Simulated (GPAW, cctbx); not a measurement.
# How far are the atoms of MgCd2ReS6 from free atoms?

Aim: compute the bonding part of the density of MgCd2ReS6, find which reflections carry it, and see how it biases an ordinary refinement.

The cell comes from substitution in a known structure type and wasn't matched to any measured phase. All numbers below are calculated.

**1. Find the equilibrium geometry**

The density hangs on the geometry, so cell and atoms are relaxed first, with the symmetry held. The cutoff is set higher than for the density because stress converges slowly with plane waves.

Settings: GPAW 26.7.0, PBE, 570 eV, 3×3×3 k-points, Fermi–Dirac width 0.05 eV, BFGS to 0.03 eV/Å.

```text
cell
1.0
     6.630000000    0.000000000    0.000000000
     0.000000000    6.630000000    0.000000000
    -3.315000000   -3.315000000    4.796500000
Re Cd S Mg
1 2 6 1
Direct
0.000000000 0.000000000 0.000000000
0.250000000 0.750000000 0.500000000
0.750000000 0.250000000 0.500000000
0.725800000 0.212300000 0.000000000
0.274200000 0.787700000 0.000000000
0.212300000 0.274200000 0.000000000
0.787700000 0.725800000 0.000000000
0.759400000 0.759400000 0.518800000
0.240600000 0.240600000 0.481200000
0.500000000 0.500000000 0.000000000
```

```console
$ OMP_NUM_THREADS=1 mpirun -n 4 gpaw python run.py > gpaw.log
```

```text
BFGS:    0      -40.458695        1.109487
BFGS:    1      -40.534237        1.128648
BFGS:    2      -41.199232        1.252070
BFGS:    3      -41.638451        1.665331
...
BFGS:   20      -42.478717        0.110762
BFGS:   21      -42.481986        0.050408
BFGS:   22      -42.482535        0.008716
cell  6.7797 6.7797 6.6187  120.81 120.81 90.00
volume 209.756 A^3, largest force 0.008 eV/A, largest stress 0.05 GPa
```

After 22 steps the volume has changed by -0.5 % and the energy by -2.024 eV; the largest stress left is 0.05 GPa. It took 5.8 min on 4 cores of Arm Neoverse V2 (shared host), peak memory 1.4 GiB.

Relaxed structure: I4/m (no. 87), a = 6.7797 Å, b = 6.7797 Å, c = 9.1269 Å, α = 90.00°, β = 90.00°, γ = 90.00°.

```
atom  mult.       x       y       z
 Re1      2       0       0       0
 Cd1      4     1/2       0     3/4
  S1      8  0.3458  0.8253     1/2
  S2      4       0       0  0.2417
 Mg1      2       0       0     1/2
```

**2. The all-electron density**

X-rays see the whole electron density, so the PAW density is rebuilt with its core regions. Subtracting spherical free atoms from the same code cancels the cores and leaves the deformation density Δρ, the part due to bonding.

Settings: PBE, 450 eV, 4×4×4 k-points, Fermi–Dirac width 0.05 eV; primitive cell of 10 atoms.

```console
$ OMP_NUM_THREADS=1 mpirun -n 4 gpaw python run.py > gpaw.log
```

```text
|iter:   1|       0s |  -44.768950 | +0.04 |       |
|iter:   2|       3s |  -44.189827 | -1.21 | -1.08 |
|iter:   3|       5s |  -42.769942 | -1.13 | -1.17 |
...
|iter:  11|      23s |  -42.329118c| -6.42 | -4.54c|
|iter:  12|      25s |  -42.329118c| -6.98 | -5.02c|
|iter:  13|      27s |  -42.329118c| -7.41c| -5.45c|
```

```text
grid (70, 70, 70)  electrons 279.000  moved by bonding 2.045 e
deformation density beyond 0.5 A of the nuclei: max 0.195, min -0.188 e/A^3
atom        x       y       z   Voronoi charge  moment
Re1    0.0000  0.0000  0.0000      0.254       0.00
Cd2    0.5000  0.7500  0.2500      0.457       0.00
Cd3    0.5000  0.2500  0.7500      0.457       0.00
S 4    0.1711  0.3253  0.8458     -0.250       0.00
S 5    0.8289  0.6747  0.1542     -0.250       0.00
S 6    0.5205  0.8458  0.6747     -0.250       0.00
S 7    0.4795  0.1542  0.3253     -0.250       0.00
S 8    0.0000  0.2417  0.2417     -0.222       0.00
S 9    0.0000  0.7583  0.7583     -0.222       0.00
Mg10   0.0000  0.5000  0.5000      0.275       0.00
mean inner potential of superposed free atoms 15.067 V
total magnetic moment 0.000 muB
```

Deformation density in a plane through the shortest contact of the Re atom at the origin, in 0.01 e/Å³ (clipped at ±99); x from -1.6 to 3.8 Å, y from 2.4 down to -2.4 Å:

```text
  0   2   2  -2   .   .  -2   2   2   0  -1  -2  -2  -1  -1  -1
  0   0   0  -2   0   0  -2   0   0   0  -1  -1  -1  -1  -1   0
  0   0   1   6  13  12   5   1   0   0   0   0   0   0  -1  -1
  1   1   1   3   7   7   3   0   1   1   0   0   1   0  -1  -2
  4   4  -1  -7 -10 -10  -6   0   5   4  -1   0   2   2   0  -3
 10  13  -1  -8   .   .  -8   1  13   9   .   .   5   8   3  -3
 14  17  -2 -13   .   . -14   1  19  11   .   .   6  11   5  -2
 10  13  -1  -7   .   .  -8   1  13   9   .   .   5   8   3  -3
  4   4  -1  -7 -10 -10  -6   0   5   4  -1   0   2   2   0  -3
  1   1   1   3   7   7   3   1   1   1   0   0   1   0  -1  -2
  0   0   1   6  13  12   5   1   0   0   0   0   0   0  -1  -1
  0   0   0  -2   0   0  -2   0   0   0  -1  -1  -1  -1  -1   0
  0   2   2  -2   .   .  -2   3   2   0  -1  -2  -2  -1  -1  -1
```

Atoms in or within 0.15 Å of the plane: Re (0.0, 0.0), S (0.0, 2.4), S (0.0, -2.4), S (2.2, 0.0) Å. Dots mark points within about 0.45 Å of a nucleus; large values next to them are atomic features.

S gains most (-0.24 e) and Cd loses most (+0.46 e), in averages over each element's sites; S is the most electronegative element, but the order of the others doesn't follow electronegativity. Such charges fall far short of formal ones, since overlapping free atoms already put density on their neighbours. Along the shortest contact from the Re atom at the map's origin, Re–S at 2.21 Å, Δρ is +0.11 e/Å³ at the midpoint and highest, +0.19, 1.35 Å from Re (points within 0.5 Å of a nucleus left out): the build-up leans to one atom, as in a polar bond or on the flank of an anion. At the midpoints of other shortest contacts it is +0.06 (S–Mg, 2.36 Å), +0.04 (Cd–S, 2.77 Å) and +0.01 (S–S, 3.16 Å) e/Å³. Point values carry grid noise of about 0.01 e/Å³. The run needed 13 iterations, 37 s.

**3. Structure factors**

The Fourier components of Δρ, added to those of the free atoms, give the static X-ray structure factors; the Mott–Bethe relation turns them into the Fourier components V of the potential that fast electrons feel.

```text
static structure factors of the conventional cell: F in electrons, V (Mott-Bethe) in volts
   h  k  l      d  |F| table  |F| free   |F| DFT   change   |V| free  |V| DFT  change %
   0  1  1  5.4424   130.902   130.781   130.985    0.205     1.829    1.762     -3.6
   1  1  0  4.7940    10.768    10.634    11.389    0.755     0.591    0.401    -32.1
   0  0  2  4.5634    39.571    39.451    40.910    1.459     1.570    1.238    -21.1
   0  2  0  3.3899   324.819   324.844   324.418   -0.426     5.619    5.672      1.0
   1  1  2  3.3053   244.596   244.521   242.936   -1.586     2.962    3.151      6.4
   1  2  1  2.8774    35.803    35.627    34.824   -0.804     1.175    1.102     -6.2
   2  1  1  2.8774   177.960   177.991   178.799    0.808     3.308    3.235     -2.2
   0  1  3  2.7756   109.474   109.406   109.332   -0.074     1.152    1.158      0.5
   0  2  2  2.7212   102.202   102.294   103.156    0.862     3.217    3.147     -2.2
   2  2  0  2.3970   358.151   357.925   358.150    0.225     6.211    6.197     -0.2
   0  0  4  2.2817   418.553   418.409   417.561   -0.848     7.861    7.909      0.6
   0  3  1  2.1937   108.750   108.634   108.708    0.074     1.143    1.139     -0.3
   1  2  3  2.1476    30.222    29.942    29.824   -0.118     1.040    1.034     -0.6
   2  1  3  2.1476   153.759   153.726   153.257   -0.469     2.394    2.417      1.0
```

The largest X-ray change is -1.59 e on 112, 0.6 % of |F|. For electrons V goes as (Z − F)/g², so a change of F counts against Z − F, which is small at low angle and wherever the atoms' terms cancel: |V| of 110 moves by -32.1 % (0.59 to 0.40 V) against +7.1 % in |F|. The tabulated Hartree–Fock atoms differ from the free DFT atoms by up to 0.28 e, so the choice of reference atom matters too.

**4. The functional ladder**

The same geometry is run with other functionals, to see whether the bonding signal is larger than the spread between approximations. Free atoms are LDA for LDA and PBE otherwise. Any other changed setting is in the row's label.

| run | ΔF 112 (e) | ΔF 002 (e) | ΔF 022 (e) | q(S) (e) | moved (e) | time |
| --- | --- | --- | --- | --- | --- | --- |
| PBE | -1.586 | +1.459 | +0.862 | -0.241 | 2.045 | 37 s |
| LDA | -1.463 | +1.350 | +0.710 | -0.221 | 1.914 | 33 s |
| revPBE | -1.630 | +1.507 | +0.928 | -0.251 | 2.158 | 38 s |

At the base's settings ΔF(112) spans -1.630 to -1.463 e, a spread of 11 % of the PBE value; over the three listed reflections the spread is at most 25 %, so the sign holds and the size hangs on the functional. Times are from shared hosts.

**5. What a spherical-atom refinement makes of it**

Routine crystallography fits spherical atoms. To see the bias, intensities are simulated from tabulated atoms plus the DFT change ΔF, so that bonding alone can misfit (13722 reflections of the full sphere, merged to the counts below, to 0.4 Å, 1.5 % proportional noise plus counting noise, assumed isotropic U as listed, Δρ smeared by the mean U) and refined with cctbx over different ranges.

```
                    range  data      R1  GooF  U Re1 (true 0.0038)  U Cd1 (true 0.0046)  U S1 (true 0.0067)  U S2 (true 0.0067)  largest shift (Å)  Δρ max, min (e/Å³)
                 all data  1778  0.0057  0.98               0.0038               0.0046              0.0067              0.0067             0.0001         0.54, -0.47
 low resolution, d > 0.84   196  0.0041  1.19               0.0037               0.0046              0.0068              0.0068             0.0008         0.24, -0.16
     high order, d < 0.75  1497  0.0064  0.95               0.0038               0.0046              0.0067              0.0067             0.0001         0.41, -0.49
occupancies free, d > 0.7   345  0.0042  1.09               0.0038               0.0047              0.0067              0.0067             0.0003         0.37, -0.19
```

With all data GooF is 0.98, so at this noise the bonding hardly shows; the top residual peak lies 0.53 Å from S and 2.10 Å from Mg. No U is off by more than 3 s.u. at low resolution. With Re1 held at 1 and the scale free, the other occupancies refine to Cd1 1.002(0.001), S1 1.000(0.002), S2 0.999(0.003) and Mg1 1.006(0.006), within three s.u. of full.

**6. Answer**

Bonding moves 2.04 e in the primitive cell of MgCd2ReS6 and changes the structure factors of the conventional cell in the table above by at most 1.59 e (112, 0.6 %), and among reflections above 2 % of the strongest by up to 7.1 % (110). The shortest bond, Re–S, has Δρ = +0.11 e/Å³ at its midpoint, on a slope that rises towards one atom. At the base's settings ΔF(112) spans -1.630 to -1.463 e, a spread of 11 % of the PBE value; over the three listed reflections the spread is at most 25 %, so the sign holds and the size hangs on the functional. With all data GooF is 0.98, so at this noise the bonding hardly shows. Limits: static density, frozen cores, no spin–orbit coupling.

[Outputs are excerpts: Python notices, other lines and further rows are left out; steps that failed or that the build refused (PBEsol, TPSS) are not shown.]

[Logs are printed without paths, hosts, clocks, repeated set-up lines and the standing remarks that a program may print on its own settings, such as how far it seeks lower states.]
